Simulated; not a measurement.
## Sc3ZnC antiperovskite: lattice stability ahead of a resistivity run

Question: is the lattice of Sc3ZnC antiperovskite stable, and if so, what are its coupling constant and resistivity?

Program: an electronic-structure code. Level of theory: DFT LDA, scalar-relativistic, plane waves, PAW. Results are calculated unless marked as measured.

The structure was built from a prototype and need not be the compound's stable phase.

### 1. Set-up

The structure is cubic, space group Pm-3m (No. 221). The conventional cell has a = 4.550 Å, b = 4.550 Å, c = 4.550 Å, α = 90.00°, β = 90.00°, γ = 90.00°. Nearest to Zn lie 12 Sc at 3.22 Å. Nearest to Sc lie 2 C at 2.28 Å and 8 Sc at 3.22 Å and 4 Zn at 3.22 Å. Nearest to C lie 6 Sc at 2.28 Å. Farther neighbours are not listed.

Coordinates:

```cif
data_structure
_symmetry_space_group_name_H-M 'P 1'
_symmetry_Int_Tables_number 1
_cell_length_a 4.5503
_cell_length_b 4.5503
_cell_length_c 4.5503
_cell_angle_alpha 90.000
_cell_angle_beta 90.000
_cell_angle_gamma 90.000
_cell_volume 94.22
loop_
_atom_site_label
_atom_site_type_symbol
_atom_site_fract_x
_atom_site_fract_y
_atom_site_fract_z
_atom_site_occupancy
Zn1 Zn 0.00000 0.00000 0.00000 1
Sc2 Sc 0.50000 0.50000 0.00000 1
Sc3 Sc 0.50000 0.00000 0.50000 1
Sc4 Sc 0.00000 0.50000 0.50000 1
C5 C 0.50000 0.50000 0.50000 1
```

### 2. Rough relaxation

The start is far from rest, so a relaxation with loose thresholds does the first part.

File input.yaml:

```yaml
crystal:
  lattice:
    - [4.55035, 0.0, 0.0]
    - [0.0, 4.55035, 0.0]
    - [0.0, 0.0, 4.55035]
  atoms:
    - { symbol: Zn, position: [0.0, 0.0, 0.0] }
    - { symbol: Sc, position: [0.5, 0.5, 0.0] }
    - { symbol: Sc, position: [0.5, 0.0, 0.5] }
    - { symbol: Sc, position: [0.0, 0.5, 0.5] }
    - { symbol: C, position: [0.5, 0.5, 0.5] }
kpoints:
  mp_grid: { grid: [4, 4, 4] }
hamiltonian:
  xc: lda
scf:
  occupations: { method: gaussian, width: 0.1 }
output:
  forces: true
  stress: true
  eigenvalues: true
relax:
  adjacent_minimum: "off"
  f_tol: 0.05
  max_steps: 80
  cell: { stress_tol: 0.5 }
```

Launch:

```sh
$ dft run input.yaml --threads 4 --pin off --max-ram 16384MiB --backend cpu --events-out ev --progress --plain --runs-dir out
```

Numbers of over 12 decimals in the logs are rounded to 6 here.

The log of the run:

```text
The last accepted step is kept in <dir> (removed where the run ends without a failure and the disk answers)
Engine: dft, aarch64-unknown-linux-gnu
Pseudopotentials: kind: paw
Pseudopotential: Zn, paw, valence charge 12, recommended cutoff 420 eV (normal), Zn.paw
Pseudopotential: Sc, paw, valence charge 11, recommended cutoff 420 eV (normal), Sc.paw
Pseudopotential: C, paw, valence charge 4, recommended cutoff 420 eV (normal), C.paw
Functional definition: SPW92
  exchange = slater_x
  correlation = pw_c
Crystal: 5 atoms, lattice volume = 94.218 Å³
Basis set: ecut = 420 eV, 1839 PW (Γ)
Bands: 30, of which v1, the nominal top of the filled ones, is band 25 counted from 1 (24 counted from 0)
Symmetry: 48 space group operations
Space group: Pm-3m (ITA 221), of the structure as read, at distance tolerance 4.6e-5 Å
k-points: 10 of 64
Non-local potential: Zn, projectors of the file, l = 0: 2, l = 1: 2, l = 2: 3, l = 3: 1
Non-local potential: Sc, projectors of the file, l = 0: 3, l = 1: 2, l = 2: 3, l = 3: 1
Non-local potential: C, projectors of the file, l = 0: 2, l = 1: 2, l = 2: 1
PAW form: soft (Blöchl's): semilocal exchange-correlation on the pseudo side does not see the compensation charge
PAW frozen core: Zn, regenerated for the run's functional, and the local potential with it (the file was generated under x = pbe(κ = 0.804, μ = 0.219515), c = pbe(β = 0.066725))
PAW frozen core: Sc, regenerated for the run's functional, and the local potential with it (the file was generated under x = pbe(κ = 0.804, μ = 0.219515), c = pbe(β = 0.066725))
PAW frozen core: C, regenerated for the run's functional, and the local potential with it (the file was generated under x = pbe(κ = 0.804, μ = 0.219515), c = pbe(β = 0.066725))
PAW one-centre angular grid: Zn, 590 points (default); XC on 64 Gauss nodes
PAW one-centre angular grid: Sc, 590 points (default); XC on 64 Gauss nodes
PAW one-centre angular grid: C, 110 points (default); XC on 64 Gauss nodes
Initial density: superposition of atomic densities (neutral atoms: chi_scale 0, normalization atom), corrected by the library's trained network
Initial wavefunctions: pseudopotential atomic-orbital guess
Functional: x = slater, c = lda
SCF iter   1: F=—  HF=-9758.310815 eV  |F-HF|=—  |Δ(HF+E_count)|=         —  Δρ=7.13e-3  dr2=8.57e-2  ethr=1.77e-3  ⟨swp⟩=4.9  Hψ=1216  notcnv=0
preconditioner: auto → Kerker (q_TF=auto, 2.447 Å⁻¹)  [metal: Δε(μ)=0.039 eV  Ē_g=5.787 eV  σ=0.100 eV  W_gap=0.21  n_scr=26 (ndim 8)  ℏωp=19.1 eV  f_vac=0.000  D(μ)=7.38/eV (n_scr^D=80)]
SCF iter   2: F=—  HF=-9758.294675 eV  |F-HF|=—  |Δ(HF+E_count)|=   1.61e-2  Δρ=3.80e-3  dr2=2.89e-2  ethr=1.75e-4  ⟨swp⟩=2.0  Hψ=435  notcnv=0  defer=4
SCF iter   3: F=—  HF=-9758.287580 eV  |F-HF|=—  |Δ(HF+E_count)|=   7.10e-3  Δρ=9.28e-4  dr2=1.32e-3  ethr=5.91e-5  ⟨swp⟩=2.0  Hψ=364  notcnv=0  defer=4
SCF iter   4: F=—  HF=-9758.287460 eV  |F-HF|=—  |Δ(HF+E_count)|=   1.19e-4  Δρ=9.59e-4  dr2=5.87e-4  ethr=2.69e-6  ⟨swp⟩=2.0  Hψ=424  notcnv=0  defer=4
SCF iter   5: F=—  HF=-9758.287198 eV  |F-HF|=—  |Δ(HF+E_count)|=   2.62e-4  Δρ=2.11e-4  dr2=4.68e-5  ethr=1.20e-6  ⟨swp⟩=2.0  Hψ=397  notcnv=0  defer=4
SCF iter   6: F=—  HF=-9758.287180 eV  |F-HF|=—  |Δ(HF+E_count)|=   1.77e-5  Δρ=8.91e-5  dr2=6.66e-6  ethr=9.55e-8  ⟨swp⟩=2.0  Hψ=431  notcnv=0  defer=5
SCF iter   7: F=—  HF=-9758.287179 eV  |F-HF|=—  |Δ(HF+E_count)|=   1.10e-6  Δρ=2.47e-5  dr2=4.12e-7  ethr=1.36e-8  ⟨swp⟩=2.0  Hψ=406  notcnv=0  defer=5
SCF iter   8: F=-9758.287179 eV  HF=-9758.287179 eV  |F-HF|=1.09e-8  |Δ(HF+E_count)|=   8.40e-8  Δρ=7.39e-6  dr2=4.26e-8  ethr=2.04e-10  ⟨swp⟩=7.1  Hψ=1129  notcnv=0
SCF 1 converged in 8 iterations: F = -9758.287179 eV  dr2 = 4.26e-8
  greatest PAW one-centre occupation: 0.998 electrons in one spin orbital (limit 2), on the Sc atom at site 3 (counted from 0), in its partial waves of l = 0
relax step   1: F+E_penalty+E_count = -9758.28717942 eV  Δ(F+E_penalty+E_count) = +0.000e0 eV  max|allowed force component| = 3.250e-29 eV/Å  Δτ_max = 0.0000 Å  P = -8.430 GPa  Ω = 94.218 Å³  (8 SCF iters, dr2 threshold 1.00e-7 eV, accepted)
Crystal: 5 atoms, lattice volume = 82.371 Å³
Basis set: ecut = 420 eV, 1575 PW (Γ)
Initial density: handed on by an earlier stage of this run
Initial wavefunctions: those handed on with the density
iter 1 solved again at ethr=1.77e-3 eV; its pass at ethr=3.10e-3 eV (dr2=8.69e-1 eV) is discarded
SCF iter   1: F=—  HF=-9758.688185 eV  |F-HF|=—  |Δ(HF+E_count)|=         —  Δρ=2.41e-2  dr2=8.94e-1  ethr=1.77e-3  ⟨swp⟩=1.2  Hψ=1569  notcnv=0
preconditioner: auto → Kerker (q_TF=auto, 2.502 Å⁻¹)  [metal: Δε(μ)=0.017 eV  Ē_g=5.805 eV  σ=0.100 eV  W_gap=0.10  n_scr=26 (ndim 8)  ℏωp=20.5 eV  f_vac=0.000  D(μ)=11.85/eV (n_scr^D=178)]
SCF iter   2: F=—  HF=-9758.524582 eV  |F-HF|=—  |Δ(HF+E_count)|=   1.64e-1  Δρ=5.99e-3  dr2=8.52e-2  ethr=1.77e-3  ⟨swp⟩=2.0  Hψ=477  notcnv=0
SCF iter   3: F=—  HF=-9758.503311 eV  |F-HF|=—  |Δ(HF+E_count)|=   2.13e-2  Δρ=5.31e-3  dr2=3.68e-2  ethr=1.74e-4  ⟨swp⟩=2.0  Hψ=537  notcnv=0  defer=6
SCF iter   4: F=—  HF=-9758.494752 eV  |F-HF|=—  |Δ(HF+E_count)|=   8.56e-3  Δρ=1.97e-3  dr2=4.72e-3  ethr=7.51e-5  ⟨swp⟩=2.0  Hψ=417  notcnv=0  defer=6
SCF iter   5: F=—  HF=-9758.493553 eV  |F-HF|=—  |Δ(HF+E_count)|=   1.20e-3  Δρ=7.84e-4  dr2=3.53e-4  ethr=9.64e-6  ⟨swp⟩=2.0  Hψ=484  notcnv=0  defer=6
SCF iter   6: F=—  HF=-9758.493530 eV  |F-HF|=—  |Δ(HF+E_count)|=   2.30e-5  Δρ=1.99e-4  dr2=3.15e-5  ethr=7.20e-7  ⟨swp⟩=2.0  Hψ=413  notcnv=0  defer=6
SCF iter   7: F=—  HF=-9758.493523 eV  |F-HF|=—  |Δ(HF+E_count)|=   7.50e-6  Δρ=6.11e-5  dr2=1.73e-6  ethr=6.42e-8  ⟨swp⟩=2.0  Hψ=398  notcnv=0  defer=6
SCF iter   8: F=-9758.493524 eV  HF=-9758.493524 eV  |F-HF|=6.54e-8  |Δ(HF+E_count)|=   9.91e-7  Δρ=1.02e-5  dr2=1.10e-7  ethr=1.02e-9  ⟨swp⟩=7.1  Hψ=1161  notcnv=0
SCF 2 converged in 8 iterations: F = -9758.493524 eV  dr2 = 1.10e-7
  greatest PAW one-centre occupation: 0.998 electrons in one spin orbital (limit 2), on the Sc atom at site 2 (counted from 0), in its partial waves of l = 0
relax step   2: F+E_penalty+E_count = -9758.49352351 eV  Δ(F+E_penalty+E_count) = -2.063e-1 eV  max|allowed force component| = 8.309e-30 eV/Å  Δτ_max = 0.0000 Å  P = +4.383 GPa  Ω = 82.371 Å³  energy of the carried Pulay correction = +6.099e-3 eV  (8 SCF iters, dr2 threshold 5.00e-7 eV, accepted)
Crystal: 5 atoms, lattice volume = 86.073 Å³
Basis set: ecut = 420 eV, 1743 PW (Γ)
iter 1 solved again at ethr=2.33e-4 eV; its pass at ethr=3.10e-3 eV (dr2=1.14e-1 eV) is discarded
SCF iter   1: F=—  HF=-9758.560603 eV  |F-HF|=—  |Δ(HF+E_count)|=         —  Δρ=8.52e-3  dr2=1.20e-1  ethr=2.33e-4  ⟨swp⟩=1.0  Hψ=1538  notcnv=0
preconditioner: auto → Kerker (q_TF=auto, 2.484 Å⁻¹)  [metal: Δε(μ)=0.041 eV  Ē_g=5.987 eV  σ=0.100 eV  W_gap=0.23  n_scr=26 (ndim 8)  ℏωp=20.0 eV  f_vac=0.000  D(μ)=8.89/eV (n_scr^D=122)]
SCF iter   2: F=—  HF=-9758.538483 eV  |F-HF|=—  |Δ(HF+E_count)|=   2.21e-2  Δρ=2.14e-3  dr2=1.27e-2  ethr=2.33e-4  ⟨swp⟩=2.0  Hψ=437  notcnv=0
SCF iter   3: F=—  HF=-9758.535413 eV  |F-HF|=—  |Δ(HF+E_count)|=   3.07e-3  Δρ=1.75e-3  dr2=5.05e-3  ethr=2.58e-5  ⟨swp⟩=2.0  Hψ=455  notcnv=0
SCF iter   4: F=—  HF=-9758.534272 eV  |F-HF|=—  |Δ(HF+E_count)|=   1.14e-3  Δρ=7.45e-4  dr2=6.47e-4  ethr=1.03e-5  ⟨swp⟩=2.0  Hψ=410  notcnv=0
SCF iter   5: F=—  HF=-9758.534080 eV  |F-HF|=—  |Δ(HF+E_count)|=   1.92e-4  Δρ=3.00e-4  dr2=7.12e-5  ethr=1.32e-6  ⟨swp⟩=2.0  Hψ=409  notcnv=0
SCF iter   6: F=—  HF=-9758.534066 eV  |F-HF|=—  |Δ(HF+E_count)|=   1.36e-5  Δρ=8.62e-5  dr2=6.14e-6  ethr=1.45e-7  ⟨swp⟩=2.0  Hψ=423  notcnv=0
SCF iter   7: F=-9758.534065 eV  HF=-9758.534064 eV  |F-HF|=8.46e-8  |Δ(HF+E_count)|=   1.78e-6  Δρ=2.59e-5  dr2=3.17e-7  ethr=1.02e-9  ⟨swp⟩=5.4  Hψ=1186  notcnv=0
SCF 3 converged in 7 iterations: F = -9758.534065 eV  dr2 = 3.17e-7
  greatest PAW one-centre occupation: 0.998 electrons in one spin orbital (limit 2), on the Sc atom at site 1 (counted from 0), in its partial waves of l = 0
relax step   3: F+E_penalty+E_count = -9758.53406454 eV  Δ(F+E_penalty+E_count) = -4.054e-2 eV  max|allowed force component| = 1.466e-29 eV/Å  Δτ_max = 0.0000 Å  P = -0.536 GPa  Ω = 86.073 Å³  energy of the carried Pulay correction = +4.107e-3 eV  (7 SCF iters, dr2 threshold 5.00e-7 eV, accepted)
[...]
relax step   4: F+E_penalty+E_count = -9758.53502765 eV  Δ(F+E_penalty+E_count) = -9.631e-4 eV  max|allowed force component| = 1.336e-29 eV/Å  Δτ_max = 0.0000 Å  P = -0.027 GPa  Ω = 85.653 Å³  energy of the carried Pulay correction = +4.329e-3 eV  (6 SCF iters, dr2 threshold 5.00e-7 eV, accepted)
Initial wavefunctions: pseudopotential atomic-orbital guess (no wavefunctions were taken with the density)
iter 1 solved again at ethr=7.75e-8 eV; its pass at ethr=3.10e-3 eV (dr2=3.80e-5 eV) is discarded
SCF iter   1: F=—  HF=-9758.532213 eV  |F-HF|=—  |Δ(HF+E_count)|=         —  Δρ=1.64e-4  dr2=4.11e-6  ethr=7.75e-8  ⟨swp⟩=3.2  Hψ=1958  notcnv=0
preconditioner: auto → Kerker (q_TF=auto, 2.486 Å⁻¹)  [metal: Δε(μ)=0.012 eV  Ē_g=5.913 eV  σ=0.100 eV  W_gap=0.07  n_scr=26 (ndim 8)  ℏωp=20.1 eV  f_vac=0.000  D(μ)=10.20/eV (n_scr^D=146)]
SCF iter   2: F=—  HF=-9758.532210 eV  |F-HF|=—  |Δ(HF+E_count)|=   2.68e-6  Δρ=9.57e-5  dr2=1.70e-6  ethr=8.38e-9  ⟨swp⟩=2.0  Hψ=408  notcnv=0
SCF iter   3: F=—  HF=-9758.532211 eV  |F-HF|=—  |Δ(HF+E_count)|=   4.80e-7  Δρ=3.72e-5  dr2=1.67e-7  ethr=3.47e-9  ⟨swp⟩=2.0  Hψ=350  notcnv=0
SCF iter   4: F=—  HF=-9758.532211 eV  |F-HF|=—  |Δ(HF+E_count)|=   3.16e-8  Δρ=9.36e-6  dr2=5.23e-8  ethr=3.40e-10  ⟨swp⟩=2.0  Hψ=414  notcnv=0
SCF iter   5: F=-9758.532211 eV  HF=-9758.532211 eV  |F-HF|=1.08e-9  |Δ(HF+E_count)|=   1.46e-8  Δρ=1.49e-6  dr2=1.26e-9  ethr=1.02e-11  ⟨swp⟩=3.2  Hψ=1141  notcnv=0
SCF 5 converged in 5 iterations: F = -9758.532211 eV  dr2 = 1.26e-9
relax step   5: F+E_penalty+E_count = -9758.53221064 eV  Δ(F+E_penalty+E_count) = +2.817e-3 eV  max|allowed force component| = 1.008e-29 eV/Å  Δτ_max = 0.0000 Å  P = -0.078 GPa  Ω = 85.653 Å³  stress off target by 7.82e-2 GPa  SCF on the basis re-selected at this cell (its energy is not comparable with the rows above)  (5 SCF iters)
basis re-selected at this cell: Δ(F+E_penalty+E_count) = +2.817e-3 eV, ΔP = -0.051 GPa vs the last step (what re-selecting the basis moved, of the pressure what is left beyond the Pulay correction that the steps carried, after the strain that the cell walked since its last selection, with what the two solves' SCF thresholds leave and, on support functions, any second-order correction that the steps lacked; it is no measure of the basis error at this ecutwfc). The dense FFT grid was sized anew with the basis: this SCF ran on 30×30×30 points, the steps before it on 32×32×32, so part of this shift can come from that change (see relax.cell in the input reference). [rest of the remark cut]
SCF converged after 5 iterations
Free energy (F): -9758.532211 eV
Harris-Foulkes:  -9758.532211 eV  (|F-HF|=1.08e-9)
Internal energy: -9758.481203 eV  (E = F + TS)
E sigma→0 (E₀):  -9758.506707 eV
Entropy (-TS):   -0.051008 eV (-10.202 meV/atom)
Fermi energy:    10.120873 eV
--- Per-component energies (eV) ---
  E_band       = -393.222002
  E_kinetic    = 1008.982503
  E_local      = -4076.716524  (includes V_loc(G=0)·N_el)
  E_nonlocal   = 895.518491
  E_hartree    = 1514.535847
  E_xc         = -496.618792
  E_vxc        = -503.653421  (∫ρ·V_xc dr)
  E_paw        = -4571.597544  (= ΣΔE_a)
  E_vpaw       = -746.424350  (= ΣTr[D̂ρ^β])
  E_aug_tail   = -0.000315  (compensation charges beyond the density's cutoff)
  E_ewald      = -4035.119611
  E_core_change = 2.534742  (= ΣΔE_core)
  E_smearing   = -0.051008  (= −TS)
  E_closure    = 0.000000  (closes the sum)
  Σ components = -9758.532211   (vs F -9758.532211, Δ=0.00e0)
--- Forces (eV/Å), atoms counted from 1 ---
  atom   1  Zn     0.00000000     0.00000000     0.00000000
  atom   2  Sc    -0.00000000    -0.00000000    -0.00000000
  atom   3  Sc    -0.00000000     0.00000000    -0.00000000
  atom   4  Sc     0.00000000     0.00000000     0.00000000
  atom   5  C     -0.00000000    -0.00000000    -0.00000000
  max |Σ_I F_I| component: 1.79e-29 eV/Å
--- Stress (GPa, compression-positive) ---
       -0.078221       0.000000       0.000000
        0.000000      -0.078221       0.000000
        0.000000       0.000000      -0.078221
  P = ⅓ Tr σ = -0.0782 GPa (-0.782 kbar)
--- Band table (eV; the first three rows and the last of 10) ---
  k-point 0: bands = [... 21 lower, 9.3913, 10.0362, 10.0362, 10.1609, 10.1609, 10.1609, 13.1066, 13.1066, ... 1 higher]
  k-point 1: bands = [... 21 lower, 9.0550, 9.5738, 10.2017, 10.2017, 10.2977, 10.4894, 12.1664, 12.8218, ... 1 higher]
  k-point 2: bands = [... 21 lower, 8.8265, 8.8265, 10.1036, 10.1036, 10.4650, 11.1935, 12.1221, 12.5346, ... 1 higher]
  k-point 9: bands = [... 21 lower, 6.4171, 10.1218, 10.1218, 10.1218, 11.8245, 11.8245, 11.8245, 11.9477, ... 1 higher]
--- Relaxed structure (4 steps of the walk, 4 accepted, 1 SCFs on fresh bases) ---
  F+E_penalty+E_count = -9758.53221064 eV   max|allowed force component| = 1.008e-29 eV/Å   (the final SCF, on the basis selected at the relaxed cell)
  cell:  # Å, volume = 85.6532 Å³
    - [4.408063, 0, 0]
    - [0, 4.408063, 0]
    - [0, 0, 4.408063]
  atoms:
    - { symbol: Zn, position: [0, 0, 0] }
    - { symbol: Sc, position: [0.5, 0.5, 0] }
    - { symbol: Sc, position: [0.5, 0, 0.5] }
    - { symbol: Sc, position: [0, 0.5, 0.5] }
    - { symbol: C, position: [0.5, 0.5, 0.5] }
```

It took 3.7 s on 4 threads of Arm Neoverse V1, shared host; peak memory 0.4 GiB.

Step by step:

```
step  energy less that of the first step (eV)  largest force component (eV/Å)  pressure (GPa)  volume (Å³)
   1                                   0.0000                          0.0000           -8.43        94.22
   2                                  -0.2063                          0.0000            4.38        82.37
   3                                  -0.2469                          0.0000           -0.54        86.07
   4                                  -0.2478                          0.0000           -0.03        85.65
  5*                                  -0.2450                          0.0000           -0.08        85.65
```

Relaxation steps marked * repeat the geometry before them on a plane-wave basis chosen anew for their cell, so energy and pressure can jump there.

The run keeps the 48 symmetry operations that it works with, so distortions that break them were not tested.

```
conventional cell, symmetrised  before  after  change
                         a (Å)   4.550  4.408  -3.1 %
                         b (Å)   4.550  4.408  -3.1 %
                         c (Å)   4.550  4.408  -3.1 %
              volume (Å³/atom)   18.84  17.13  -9.1 %
```

The relaxed structure:

```xyz
5
Lattice="4.4081 0.0000 0.0000 0.0000 4.4081 0.0000 0.0000 0.0000 4.4081" Properties=species:S:1:pos:R:3 pbc="T T T"
Zn    0.0000    0.0000    0.0000
Sc    2.2040    2.2040    0.0000
Sc    2.2040    0.0000    2.2040
Sc    0.0000    2.2040    2.2040
C     2.2040    2.2040    2.2040
```

Numbers from this step:

```
pressure          : -0.07822 GPa
volume per atom   : 17.13 Å³
metallic on mesh  : yes
gap on the k-mesh : 0 eV
```

The largest force is now zero by symmetry and the largest stress component 0.078 GPa.

### 3. Relaxing cell and atoms

Lattice constant and positions set the bands and the force constants, so the cell is relaxed first.

input.yaml, the sections that differ from step 2:

```yaml
crystal:
  lattice:
    - [4.4080633983, 0.0, 0.0]
    - [0.0, 4.4080633983, 0.0]
    - [0.0, 0.0, 4.4080633983]
  atoms:
    - { symbol: Zn, position: [0.0, 0.0, 0.0] }
    - { symbol: Sc, position: [0.5, 0.5, 0.0] }
    - { symbol: Sc, position: [0.5, 0.0, 0.5] }
    - { symbol: Sc, position: [0.0, 0.5, 0.5] }
    - { symbol: C, position: [0.5, 0.5, 0.5] }
kpoints:
  mp_grid: { grid: [6, 6, 6] }
relax:
  adjacent_minimum: "off"
  f_tol: 0.005
  max_steps: 80
  cell: { stress_tol: 0.05 }
# hamiltonian, scf, output: as in step 2
```

The log of the run:

```text
[the first part of the log is left out]
  E_core_change = 2.534742  (= ΣΔE_core)
  E_smearing   = -0.051045  (= −TS)
  E_closure    = 0.000000  (closes the sum)
  Σ components = -9758.519648   (vs F -9758.519648, Δ=0.00e0)
[...]
--- Stress (GPa, compression-positive) ---
        0.017693       0.000000       0.000000
        0.000000       0.017693       0.000000
        0.000000       0.000000       0.017693
  P = ⅓ Tr σ = 0.0177 GPa (0.177 kbar)
--- Band table (eV; the first three rows and the last of 20) ---
[...]
--- Relaxed structure (2 steps of the walk, 2 accepted, 1 SCFs on fresh bases) ---
[...]
cell:  # Å, volume = 85.5848 Å³
    - [4.406890, 0, 0]
    - [0, 4.406890, 0.0]
    - [0, 0.0, 4.406890]
  atoms:
    - { symbol: Zn, position: [0, 0, 0] }
    - { symbol: Sc, position: [0.5, 0.5, 0] }
    - { symbol: Sc, position: [0.5, 0, 0.5] }
    - { symbol: Sc, position: [0, 0.5, 0.5] }
    - { symbol: C, position: [0.5, 0.5, 0.5] }
```

The job ended after 3.8 s (4 threads; peak memory 0.43 GiB; 12 s of CPU time).

Little changed from the start: no atom moved by 0.005 Å and no cell edge by 0.1 %.

This step gave:

```yaml
pressure: 0.01769 GPa
volume_per_atom: 17.12 Å³
```

The largest force is now zero by symmetry and the largest stress component 0.018 GPa, small enough for phonons.

(Part 1 of 2 ends here.)

[Logs are printed without paths, hosts, clocks, repeated set-up lines and the standing remarks that a program may print on its own settings, such as how far it seeks lower states.]

[Hosts, paths, dates, database ids (printed as entryN), source tags and the programs' standing remarks are cut or masked in the printed files.]
